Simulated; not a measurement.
**WS2/WSe2 (heterobilayer): band edges against the vacuum level**

Aim: where the band edges of WS2/WSe2 (heterobilayer) lie below the vacuum, level by level.

Method: density functionals and G0W0, plane waves, PAW, Coulomb interaction cut off across the vacuum.

Report form: the programs' logs are mostly left out.

## (1) Starting point

The cell holds 6 atoms: 2 W, 2 S and 2 Se. Cell: a = 3.219 Å, b = 3.219 Å, c = 42.200 Å, α = 90.0°, β = 90.0°, γ = 120.0°. Regions: layer 1 (WS2), 3 atoms (1 W and 2 S); layer 2 (WSe2), 3 atoms (1 W and 2 Se). Vacuum lies along c.

The structure was relaxed with PBE-D3(BJ). In the band run's own cell and settings the largest force is 0.13 eV/Å. The runs that relaxed it are not among those shown. Spin-orbit coupling is left out unless a step names it. The default PAW set here is soft_1. Its files were made with PBE. The Coulomb interaction is cut off across the vacuum.

## (2) PBE, 9×9×1 mesh

Levels along a band path, at the cheap level, show where the edges lie and whether the meshes to come will hold them.

This step: DFT, PBE, plane waves, PAW.

Input file input.yaml:

```yaml
crystal:
  lattice:
    - [3.2190022178, 0.0, 0.0]
    - [-1.6095011089, 2.7877376955, 0.0]
    - [0.0, 0.0, 42.2]
  atoms:
    - { symbol: W, position: [0.3333333333, 0.6666666667, 0.4245745955] }
    - { symbol: S, position: [0.6666666667, 0.3333333333, 0.4613509029] }
    - { symbol: S, position: [0.6666666667, 0.3333333333, 0.3877223768] }
    - { symbol: W, position: [0.6666666667, 0.3333333333, 0.5717748791] }
    - { symbol: Se, position: [0.0, 0.0, 0.6122776232] }
    - { symbol: Se, position: [0.0, 0.0, 0.5313146296] }
  periodic: [true, true, false]
kpoints:
  mp_grid: { grid: [9, 9, 1] }
  band_path:
    path:
      - [0, 0, 0]
      - [0.5, 0, 0]
      - [0.3333333333333, 0.3333333333333, 0]
      - [0, 0, 0]
    npoints: 10
hamiltonian:
  xc: pbe
  pseudopotentials: { kind: paw, paw: { folder: "./paw" } }
scf:
  occupations: { method: fermi_dirac, width: 0.02 }
  n_extra_bands: 6
output:
  eigenvalues: true
  forces: true
  stress: true
  write_density: true
  write_potential: true
  elf: true
  volumetric_format: npy
```

The run is started by

```
> dft run input.yaml --threads 3 --pin off --max-ram 92160MiB --backend cuda --events-out ev --progress --plain --runs-dir out --devices 1 --max-vram 13GiB
```

It took 21 s on 1 × NVIDIA H100 80GB HBM3 (shared by 6 runs) with 3 threads of AMD EPYC 7R13 (Zen 3), shared host; peak memory 1.1 GiB; 8.1 s of CPU time.

This step gave:

```yaml
filled_bands: 36
gap: 1.027 eV
valence_top_at: Γ
conduction_bottom_at: K
least_direct_gap: 1.044 eV
cell_height: 42.2 Å
thickness_between_outer_atoms: 9.476 Å
ionisation_potential_top_face: 4.974 eV
electron_affinity_top_face: 3.947 eV
```

The gap is indirect, with the least direct gap 0.017 eV higher.

The planar mean of the electrostatic potential energy oscillates, so the rows of the table below give means over windows of 1 Å about each position, cut where the curve ends. Its maxima inside the range that stand out by 2 % of the span (Å: eV): -4.1: -12.4, -2.3: -12.6, -0.1: -1.15. Its minima: -4.5: -14.1, -3.2: -20.0, -1.8: -14.1, 3.1: -19.2.

The planar mean of the electrostatic potential energy by height above the sheet's middle; means over each step:

```
height above the sheet's middle (Å)  planar mean of the electrostatic potential energy (eV)
                                -11                                                  0.0881
                                -10                                                  0.0881
                                 -9                                                  0.0879
                                 -8                                                  0.0850
                                 -7                                                  0.0251
                                 -6                                                   -1.36
                                 -5                                                   -11.2
                                 -4                                                   -14.3
                                 -3                                                   -18.3
                                 -2                                                   -13.5
                                 -1                                                   -7.25
                                  0                                                   -2.07
                                  1                                                   -8.09
                                  2                                                   -11.1
                                  3                                                   -18.0
                                  4                                                   -11.5
                                  5                                                   -8.29
                                  6                                                   -2.00
                                  7                                                  -0.183
                                  8                                                 -0.0934
                                  9                                                 -0.0885
                                 10                                                 -0.0882
                                 11                                                 -0.0881
```

## (3) HSE06, 9×9×1 mesh

The screened hybrid is the usual rung above semilocal functionals: a quarter of exact exchange, cut off beyond a few ångström.

This step: DFT, HSE06, plane waves, PAW.

input.yaml: that of step 2 with these lines changed.

```diff
@@ -16,13 +16,9 @@
   band_path:
-    path:
-      - [0, 0, 0]
-      - [0.5, 0, 0]
-      - [0.3333333333333, 0.3333333333333, 0]
-      - [0, 0, 0]
-    npoints: 10
+    path: [[0.0, 0.0, 0.0], [0.5, 0.0, 0.0], [0.3333333333, 0.3333333333, 0.0]]
+    npoints: 1
 hamiltonian:
-  xc: pbe
+  xc: hse06
   pseudopotentials: { kind: paw, paw: { folder: "./paw" } }
 scf:
-  occupations: { method: fermi_dirac, width: 0.02 }
+  occupations: { method: fixed }
   n_extra_bands: 6
@@ -30,7 +26 @@
   eigenvalues: true
-  forces: true
-  stress: true
-  write_density: true
-  write_potential: true
-  elf: true
-  volumetric_format: npy
```

It took 52 s on 1 × NVIDIA H100 80GB HBM3 (shared by 6 runs) with 3 threads; peak memory 2.1 GiB.

Numbers from this step:

```yaml
gap: 1.451 eV
valence_top_at: K
conduction_bottom_at: K
least_direct_gap: 1.451 eV
cell_height: 42.2 Å
thickness_between_outer_atoms: 9.476 Å
ionisation_potential_top_face: 5.382 eV
electron_affinity_top_face: 3.931 eV
exact_exchange_fraction: 0.25
```

The gap stands +0.42 eV against PBE, and the valence top moves to (0.333, 0.333, 0.000).

## (4) G0W0@PBE, 340 bands, 9×9×1 mesh

Now the one-shot GW correction: screening in the RPA, then the self-energy of the levels asked for.

This step: G0W0 on PBE, plane waves, PAW.

input.yaml: that of step 3 with these lines changed.

```diff
@@ -15,7 +15,4 @@
   mp_grid: { grid: [9, 9, 1] }
-  band_path:
-    path: [[0.0, 0.0, 0.0], [0.5, 0.0, 0.0], [0.3333333333, 0.3333333333, 0.0]]
-    npoints: 1
 hamiltonian:
-  xc: hse06
+  xc: pbe
   pseudopotentials: { kind: paw, paw: { folder: "./paw" } }
@@ -23,4 +20,7 @@
   occupations: { method: fixed }
-  n_extra_bands: 6
-output:
-  eigenvalues: true
+gw:
+  n_empty_bands: 304
+  ecut_chi: 50
+  qp_bands: [v2, c2]
+  qp_kpoints: band_edges
+  screening: { model: contour_deformation }
```

Elapsed: 70 s, on 1 × NVIDIA H100 80GB HBM3 (shared by 6 runs) with 3 threads; peak memory 1.9 GiB; 69 s of CPU time.

Numbers from this step:

```
bands summed                                 : 340
plane waves in the screening matrix          : 283
G0W0 gap on the mesh                         : 1.649 eV
k of the valence top                         : 0, 0, 0
k of the conduction bottom                   : 0.3333, 0.3333, 0
starting gap on the mesh                     : 1.027 eV
least direct G0W0 gap on the computed points : 1.725 eV
```

The gap on the mesh goes from 1.03 eV to 1.65 eV, a correction of +0.62 eV. Between the two edge states, bare exchange in place of the xc potential would open the gap by 4.70 eV, and correlation takes back 4.08 eV.

## (5) G0W0@PBE, 770 bands, 9×9×1 mesh

Bands and screening cutoff are moved together, since each hides the error of the other.

input.yaml: that of step 4 with these lines changed.

```diff
@@ -20,5 +20,6 @@
   occupations: { method: fixed }
+  convergence: { dr2_threshold: 1.0e-10 }
 gw:
-  n_empty_bands: 304
-  ecut_chi: 50
+  n_empty_bands: 734
+  ecut_chi: 90.0
   qp_bands: [v2, c2]
```

Run time: 3.1 min. Hardware: 1 × NVIDIA H100 80GB HBM3 (shared by 6 runs) with 3 threads; peak memory 3.7 GiB; 4.8 min of CPU time.

Numbers from this step:

```yaml
bands_summed: 770
plane_waves_in_the_screening_matrix: 791
g0w0_gap_on_the_mesh: 1.669 eV
k_of_the_valence_top: 0, 0, 0
k_of_the_conduction_bottom: 0.3333, 0.3333, 0
starting_gap_on_the_mesh: 1.027 eV
least_direct_g0w0_gap_on_the_computed_points: 1.709 eV
```

Against the run with 9×9×1 mesh, 304 empty bands, screening to 50 eV, the gap moves by +0.019 eV.

## (6) Edges on one scale

Energies in eV below the vacuum level of the top face. Times are wall times on 1 × NVIDIA H100 80GB HBM3 (shared by 6 runs) with 3 threads of AMD EPYC 7R13 (Zen 3), shared host. The host was busy with other work, so they are no guide to cost.

```
              level   mesh  ionisation potential  electron affinity  difference     time
                PBE  9×9×1                  4.97               3.95        1.03     21 s
              HSE06  9×9×1                  5.38               3.93        1.45     52 s
G0W0@PBE, 340 bands  9×9×1                  4.86               3.21        1.65     70 s
G0W0@PBE, 770 bands  9×9×1                  5.17               3.50        1.67  3.1 min
```

## (7) Outcome

- PBE: IP 4.97 eV, EA 3.95 eV
- HSE06: IP 5.38 eV, EA 3.93 eV
- G0W0@PBE, 770 bands (short of the band limit): IP 5.17 eV, EA 3.50 eV
- estimated G0W0 limit: IP 5.42 eV, EA 3.73 eV
- known limits: not at the basis limit; coarse mesh for a sheet; no spin-orbit coupling

What this shows: From 340 to 770 bands the ionisation potential grows by +0.31 eV while the gap changes by +0.02 eV. A line in one over the bands estimates limits of 5.42 eV and 3.73 eV. Against PBE, G0W0 at that limit moves the valence edge by −0.44 eV and the conduction edge by +0.22 eV. The sheet has a dipole: the vacuum levels of its two faces differ (by 0.18 eV in one of the runs), so the bottom face's values shift. Absolute G0W0 levels, the valence edge above all, usually converge more slowly with bands than the gap, and all values hold for this one mesh. The mesh in the plane is coarse for a sheet; gap and any exciton binding can still move on denser ones. The many-body steps are scalar-relativistic: spin-orbit coupling is not in them.

[Paths, hosts, dates, memory and timing lines, banners, echoed tables and standing remarks are left out of the program output.]

[Logs are printed without paths, hosts, clocks, repeated set-up lines and the standing remarks that a program may print on its own settings, such as how far it seeks lower states.]

[Runs of the session that timed out or met a known fault of the program may be left out.]

[Cells called generated may have been cut or substituted from an entry of the Crystallography Open Database or the Materials Project.]

[Hosts, paths, dates, database ids (printed as entryN), source tags and the programs' standing remarks are cut or masked in the printed files.]
